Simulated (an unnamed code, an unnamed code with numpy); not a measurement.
# Band extrema and thermoelectric coefficients of GaAs (2H polytype, cell built by hand), part 3 of 3

How do electrons and holes move in GaAs (2H polytype, cell built by hand)? Find the band edges, their curvature and the transport coefficients against doping.

unnamed code; DFT r2SCAN, scalar-relativistic, plane waves, PAW; PAW set soft_1.

So far, gap on the ground-state mesh (eV): step 2 (a first look on a coarse mesh) 1.01; step 3 (relaxing the structure) 0.975; step 4 (tight relaxation) 0.975; step 7 (curvature at the band edges) 0.975.

## (8) Boltzmann transport at constant relaxation time

Boltzmann transport with one relaxation time: doping only moves the chemical potential, and τ drops out of the Seebeck and Hall coefficients.

This step: DFT r2SCAN, scalar-relativistic, plane waves, PAW; PAW set soft_1 (unnamed code with numpy post-processing).

Numbers from this step:

| Item | Value |
| --- | --- |
| hole density-of-states mass at 300 K | 0.914 m_e, all valleys |
| electron density-of-states mass at 300 K | 0.104 m_e, all valleys; rough where light |
| gap used | 0.975 eV |

Rigid bands, constant relaxation time; rows that the mesh does not resolve are left out; y agrees with x. Transport, by row, the first 40 of 43 rows:

| T (K) | doping (cm^-3, + holes) | mu - E_VBM (eV) | S x (uV/K) | S z (uV/K) | sigma/tau x (1/(Ω m s)) | sigma/tau z (1/(Ω m s)) | kappa_e/tau x (W/(m K s)) | kappa_e/tau z (W/(m K s)) | S² sigma/tau x (W/(m K² s)) | S² sigma/tau z (W/(m K² s)) | R_H, B along z (cm³/C) | Lorenz number (1e-8 V²/K²) | conductivity mass (m_e) | minority/majority carriers | mean S with tau ~ 1/DOS (uV/K) |
| --- | --- | --- | --- | --- | --- | --- | --- | --- | --- | --- | --- | --- | --- | --- | --- |
| 300 | -1.00e21 | 1.564 | -41.1 | -31.9 | 1.06e20 | 1.25e20 | 7.96e14 | 8.47e14 | 1.78e11 | 1.27e11 | -0.00614 | 2.42 | 0.252 | 1.20e-28 | -3.3 |
| 300 | -3.00e20 | 1.426 | -57.9 | -93.6 | 4.30e19 | 4.19e19 | 3.20e14 | 2.67e14 | 1.44e11 | 3.67e11 | -0.023 | 2.36 | 0.198 | 8.00e-26 | 16.4 |
| 300 | -1.00e20 | 1.333 | -52 | -114 | 2.11e19 | 9.73e18 | 1.71e14 | 1.09e14 | 5.70e10 | 1.26e11 | -0.0649 | 2.89 | 0.163 | 8.70e-24 | 24.5 |
| 300 | 1.00e17 | 0.1393 | 678.1 | 674.8 | 5.36e15 | 3.46e15 | 2.90e10 | 1.96e10 | 2.47e9 | 1.58e9 | 129 | 1.83 | 0.596 | 7.60e-14 | 633.4 |
| 300 | 1.00e18 | 0.0794 | 479.9 | 476.7 | 5.36e16 | 3.46e16 | 2.91e11 | 1.97e11 | 1.24e10 | 7.87e9 | 12.9 | 1.83 | 0.596 | 7.50e-16 | 435.3 |
| 300 | 3.00e18 | 0.0501 | 385.8 | 382.7 | 1.61e17 | 1.04e17 | 8.78e11 | 5.93e11 | 2.40e10 | 1.52e10 | 4.28 | 1.84 | 0.595 | 8.10e-17 | 341.4 |
| 300 | 1.00e19 | 0.0159 | 283.9 | 281.5 | 5.40e17 | 3.46e17 | 2.98e12 | 2.01e12 | 4.35e10 | 2.75e10 | 1.27 | 1.86 | 0.593 | 6.40e-18 | 240.5 |
| 300 | 3.00e19 | -0.0212 | 194.4 | 194.1 | 1.64e18 | 1.04e18 | 9.31e12 | 6.26e12 | 6.18e10 | 3.91e10 | 0.406 | 1.92 | 0.588 | 5.10e-19 | 153.6 |
| 300 | 1.00e20 | -0.0805 | 108.9 | 113.5 | 5.42e18 | 3.44e18 | 3.37e13 | 2.25e13 | 6.43e10 | 4.44e10 | 0.109 | 2.1 | 0.592 | 1.60e-20 | 74.9 |
| 300 | 3.00e20 | -0.1748 | 57 | 64.9 | 1.49e19 | 1.02e19 | 1.04e14 | 7.37e13 | 4.84e10 | 4.30e10 | 0.0293 | 2.34 | 0.633 | 1.30e-22 | 29.3 |
| 300 | 1.00e21 | -0.3541 | 34.9 | 42.6 | 4.27e19 | 3.63e19 | 3.10e14 | 2.67e14 | 5.19e10 | 6.58e10 | 0.00807 | 2.43 | 0.695 | 3.90e-26 | 21.1 |
| 600 | -1.00e21 | 1.548 | -84.1 | -67.7 | 1.05e20 | 1.14e20 | 1.58e15 | 1.36e15 | 7.42e11 | 5.21e11 | -0.00603 | 2.33 | 0.261 | 6.20e-15 | -4.2 |
| 600 | -3.00e20 | 1.401 | -106.8 | -145.4 | 4.11e19 | 3.85e19 | 6.75e14 | 4.62e14 | 4.69e11 | 8.14e11 | -0.0234 | 2.5 | 0.21 | 3.50e-13 | 30.9 |
| 600 | -1.00e20 | 1.29 | -113.5 | -196 | 1.87e19 | 1.10e19 | 3.38e14 | 2.16e14 | 2.41e11 | 4.22e11 | -0.0695 | 3.07 | 0.175 | 9.00e-12 | 5.3 |
| 600 | -3.00e19 | 1.166 | -133.8 | -198.3 | 7.30e18 | 2.90e18 | 1.22e14 | 7.49e13 | 1.31e11 | 1.14e11 | -0.22 | 3.04 | 0.145 | 3.30e-10 | -41.5 |
| 600 | -1.00e19 | 1.069 | -181.8 | -229.4 | 2.78e18 | 9.45e17 | 4.36e13 | 2.34e13 | 9.19e10 | 4.97e10 | -0.65 | 2.83 | 0.13 | 6.40e-9 | -84.4 |
| 600 | -3.00e18 | 0.9853 | -258.6 | -295.2 | 8.98e17 | 2.88e17 | 1.36e13 | 6.88e12 | 6.00e10 | 2.51e10 | -2.16 | 2.72 | 0.122 | 1.10e-7 | -158.9 |
| 600 | -1.00e18 | 0.9206 | -343.2 | -375 | 3.08e17 | 9.75e16 | 4.57e12 | 2.28e12 | 3.62e10 | 1.37e10 | -6.48 | 2.67 | 0.119 | 1.10e-6 | -244.4 |
| 600 | -1.00e17 | 0.7977 | -536.6 | -565.8 | 3.12e16 | 9.85e15 | 4.61e11 | 2.28e11 | 8.98e9 | 3.15e9 | -64.8 | 2.65 | 0.117 | 1.20e-4 | -438.1 |
| 600 | 1.00e17 | 0.3322 | 763.6 | 773.3 | 5.25e15 | 3.45e15 | 6.77e10 | 4.68e10 | 3.06e9 | 2.06e9 | 110 | 2.18 | 0.606 | 1.20e-4 | 691.8 |
| 600 | 1.00e18 | 0.2129 | 566.8 | 575.8 | 5.24e16 | 3.45e16 | 5.77e11 | 4.36e11 | 1.68e10 | 1.14e10 | 11 | 1.9 | 0.607 | 1.20e-6 | 515.9 |
| 600 | 3.00e18 | 0.1555 | 472.4 | 481.5 | 1.57e17 | 1.04e17 | 1.73e12 | 1.31e12 | 3.51e10 | 2.40e10 | 3.67 | 1.9 | 0.607 | 1.40e-7 | 421.7 |
| 600 | 1.00e19 | 0.0912 | 369.5 | 378.9 | 5.24e17 | 3.45e17 | 5.80e12 | 4.38e12 | 7.15e10 | 4.95e10 | 1.09 | 1.91 | 0.607 | 1.20e-8 | 319.1 |
| 600 | 3.00e19 | 0.0286 | 277.3 | 287.6 | 1.56e18 | 1.03e18 | 1.77e13 | 1.33e13 | 1.20e11 | 8.55e10 | 0.357 | 1.95 | 0.609 | 1.20e-9 | 227.6 |
| 600 | 1.00e20 | -0.0532 | 182.3 | 195.1 | 5.12e18 | 3.44e18 | 6.10e13 | 4.64e13 | 1.70e11 | 1.31e11 | 0.101 | 2.05 | 0.618 | 7.20e-11 | 134.6 |
| 600 | 3.00e20 | -0.1591 | 112.1 | 128.2 | 1.44e19 | 1.04e19 | 1.90e14 | 1.49e14 | 1.81e11 | 1.70e11 | 0.0294 | 2.25 | 0.647 | 3.10e-12 | 67.4 |
| 600 | 1.00e21 | -0.3464 | 66.4 | 79.6 | 4.26e19 | 3.70e19 | 5.99e14 | 5.21e14 | 1.88e11 | 2.35e11 | 0.00816 | 2.34 | 0.691 | 2.50e-14 | 38.5 |
| 900 | -1.00e21 | 1.522 | -120.4 | -100.9 | 1.03e20 | 1.02e20 | 2.26e15 | 1.71e15 | 1.49e12 | 1.04e12 | -0.00593 | 2.25 | 0.275 | 3.50e-10 | 1.8 |
| 900 | -3.00e20 | 1.36 | -154.4 | -182.4 | 3.88e19 | 3.47e19 | 9.94e14 | 5.98e14 | 9.24e11 | 1.15e12 | -0.0234 | 2.56 | 0.226 | 9.60e-9 | 13.7 |
| 900 | -1.00e20 | 1.234 | -178.9 | -249.4 | 1.64e19 | 1.11e19 | 4.72e14 | 2.67e14 | 5.25e11 | 6.88e11 | -0.0731 | 3.06 | 0.193 | 1.50e-7 | -23.6 |
| 900 | -3.00e19 | 1.105 | -219.9 | -308.7 | 6.05e18 | 3.13e18 | 1.77e14 | 1.05e14 | 2.93e11 | 2.98e11 | -0.24 | 3.35 | 0.166 | 2.60e-6 | -79.8 |
| 900 | -1.00e19 | 1 | -281.3 | -371.7 | 2.24e18 | 1.02e18 | 6.49e13 | 3.91e13 | 1.78e11 | 1.41e11 | -0.713 | 3.41 | 0.153 | 3.00e-5 | -145.2 |
| 900 | -3.00e18 | 0.897 | -368.6 | -457.4 | 7.09e17 | 3.05e17 | 2.04e13 | 1.24e13 | 9.64e10 | 6.37e10 | -2.36 | 3.43 | 0.147 | 3.70e-4 | -234.5 |
| 900 | -1.00e18 | 0.8088 | -456.6 | -543.7 | 2.41e17 | 1.02e17 | 7.26e12 | 4.51e12 | 5.03e10 | 3.01e10 | -7.05 | 3.61 | 0.145 | 0.0035 | -323 |
| 900 | -1.00e17 | 0.6475 | -565.6 | -603.8 | 3.24e16 | 1.40e16 | 3.83e12 | 2.83e12 | 1.04e10 | 5.09e9 | -50.1 | 14.8 | - | 0.22 | -493 |
| 900 | 1.00e17 | 0.5294 | -5.7 | 170.3 | 1.31e16 | 7.29e15 | 7.54e12 | 4.56e12 | 432000 | 2.11e8 | -49.1 | 65 | - | 0.22 | -529.6 |
| 900 | 1.00e18 | 0.3695 | 597.8 | 625.5 | 5.07e16 | 3.53e16 | 2.76e12 | 1.62e12 | 1.81e10 | 1.38e10 | 9.08 | 5.8 | 0.62 | 0.0035 | 330.5 |
| 900 | 3.00e18 | 0.2841 | 527.2 | 546.5 | 1.49e17 | 1.05e17 | 3.22e12 | 2.43e12 | 4.15e10 | 3.13e10 | 3.3 | 2.44 | 0.629 | 3.90e-4 | 441.9 |
| 900 | 1.00e19 | 0.1892 | 426.8 | 445.2 | 4.96e17 | 3.49e17 | 8.81e12 | 7.17e12 | 9.04e10 | 6.91e10 | 0.996 | 2.06 | 0.631 | 3.50e-5 | 367.2 |
| 900 | 3.00e19 | 0.0996 | 334.1 | 352.8 | 1.48e18 | 1.05e18 | 2.61e13 | 2.14e13 | 1.65e11 | 1.30e11 | 0.329 | 2.04 | 0.633 | 3.70e-6 | 277.1 |

Mean of the diagonal. Seebeck coefficient against p-type doping:

| p-type doping (cm^-3) | 300 K (μV/K) | 600 K (μV/K) | 900 K (μV/K) |
| --- | --- | --- | --- |
| 1.0e17 | 677 | 767 | 52.9 |
| 1.0e18 | 479 | 570 | 607 |
| 3.0e18 | 385 | 476 | 534 |
| 1.0e19 | 283 | 373 | 433 |
| 3.0e19 | 194 | 281 | 340 |
| 1.0e20 | 110 | 187 | 243 |
| 3.0e20 | 59.6 | 117 | 165 |
| 1.0e21 | 37.4 | 70.8 | 100 |

The density of states has structure finer than the step of the table below, so its rows give means over 0.1 eV, whole bins alone (the curve runs from -1.5 to 2.46 eV). Peaks (eV: height): -1.48: 2.65, 2.42: 3.06.

Table of density of states by energy, zero at the valence-band maximum; means over each step:

| energy (eV) | density of states (states/eV/cell) |
| --- | --- |
| -1.4 | 2.27 |
| -1.3 | 2.08 |
| -1.2 | 1.73 |
| -1.1 | 1.47 |
| -1.0 | 1.24 |
| -0.9 | 1.08 |
| -0.8 | 0.967 |
| -0.7 | 0.827 |
| -0.6 | 0.702 |
| -0.5 | 0.602 |
| -0.4 | 0.508 |
| -0.3 | 0.405 |
| -0.2 | 0.268 |
| -0.1 | 0.167 |
| 0.0 | 0.0403 |
| 0.1 | 0 |
| 0.2 | 0 |
| 0.3 | 0 |
| 0.4 | 0 |
| 0.5 | 0 |
| 0.6 | 0 |
| 0.7 | 0 |
| 0.8 | 0 |
| 0.9 | 0 |
| 1.0 | 0.00295 |
| 1.1 | 0.0119 |
| 1.2 | 0.0271 |
| 1.3 | 0.0455 |
| 1.4 | 0.248 |
| 1.5 | 0.467 |
| 1.6 | 0.741 |
| 1.7 | 1.23 |
| 1.8 | 1.36 |
| 1.9 | 1.53 |
| 2.0 | 1.71 |
| 2.1 | 1.95 |
| 2.2 | 2.06 |
| 2.3 | 2.28 |
| 2.4 | 2.73 |

The hot, lightly doped rows show conduction by both carriers. Its onset is set by the gap, which a semilocal level does not get right.

Settings: bands on 18×18×8 points, 1203 star functions (5 a point), sums on 105×105×55; no shift of the gap.

The thermal density-of-states mass of electrons, 0.10 mₑ, differs from 0.055 mₑ from the curvature and the valley count: the sum on the mesh is rough for so light a band.

## (9) Summary of results

```json
{
  "gap": "0.975 eV, direct",
  "valence-band maximum": "Γ",
  "conduction-band minimum": "Γ",
  "electron masses (mₑ)": "0.0493, 0.0582, 0.0582",
  "hole masses along [100], from the top branch down (mₑ)": "0.83, 0.0526",
  "hole masses along [001], from the top branch down (mₑ)": "0.799, 0.799",
  "Seebeck coefficient at 300 K, p-type 1e19 cm⁻³ (x, y, z)": "284, 284, 282 µV/K"
}
```

In words: GaAs (2H polytype, cell built by hand) has a direct gap of 0.97 eV at this level, from Γ to Γ, with conductivity masses of 0.055 mₑ (from the curvature) for electrons and 0.60 mₑ (thermal average) for holes. The valence top is 2-fold degenerate, so holes have several branches whose masses depend on direction. At 1e20 cm⁻³ and 300 K the power factor over τ is larger for electrons, by a factor of 1.4; equal relaxation times are assumed, which favours heavy bands. At low doping and high temperature, carriers excited across this gap cut the Seebeck coefficient and raise the Lorenz number. Between 1e17 and 1e18 cm⁻³ the Seebeck coefficient of holes falls by 198 µV/K, the (k/e) ln 10 = 198 µV/K a decade of a non-degenerate gas. The Lorenz number goes from 1.83 there (1.86 for one parabolic band at constant τ) to 2.43 at 1e21 cm⁻³, near the degenerate limit of 2.44, in 1e-8 V²/K². Semilocal functionals usually give gaps that are too small, and light masses that are too light along with them. Spin–orbit coupling is left out, which can shift and split bands of the heavier elements. The PAW files were made for PBE, whichever functional acts on the valence electrons. The cell was built by hand with ideal stacking and relaxed free-standing, without a substrate.

Wall times in the study that this comes from, which may hold more runs than are used here (unnamed code, r2SCAN, GaAs, 4 atoms, cutoff 500 eV), all on 4 threads of Intel Xeon Platinum 8259CL at 2.50GHz (Skylake/Cascade Lake), shared host:

| run | k-mesh | dense mesh | runs | wall time |
| --- | --- | --- | --- | --- |
| SCF | 6×6×4 | – | 1 | 8.7 s |
| cell relaxation | 9×9×4 | – | 2 | 21 to 29 s each |
| SCF, dense-mesh levels and bands, from a saved state | 9×9×4 | 18×18×8 | 1 | 22 s |
| SCF and states at listed k-points, from a saved state | 9×9×4 | – | 2 | 6 to 22 s each |

Each time is that of one step. Some steps read the files of earlier runs, which need not all be listed here.

[Launcher and loader lines and one remark on files are left out of these logs.]

[Logs are printed without paths, hosts, clocks, repeated set-up lines and the standing remarks that a program may print on its own settings, such as how far it seeks lower states.]

[Hosts, paths, dates, database ids (printed as entryN), source tags and the programs' standing remarks are cut or masked in the printed files.]
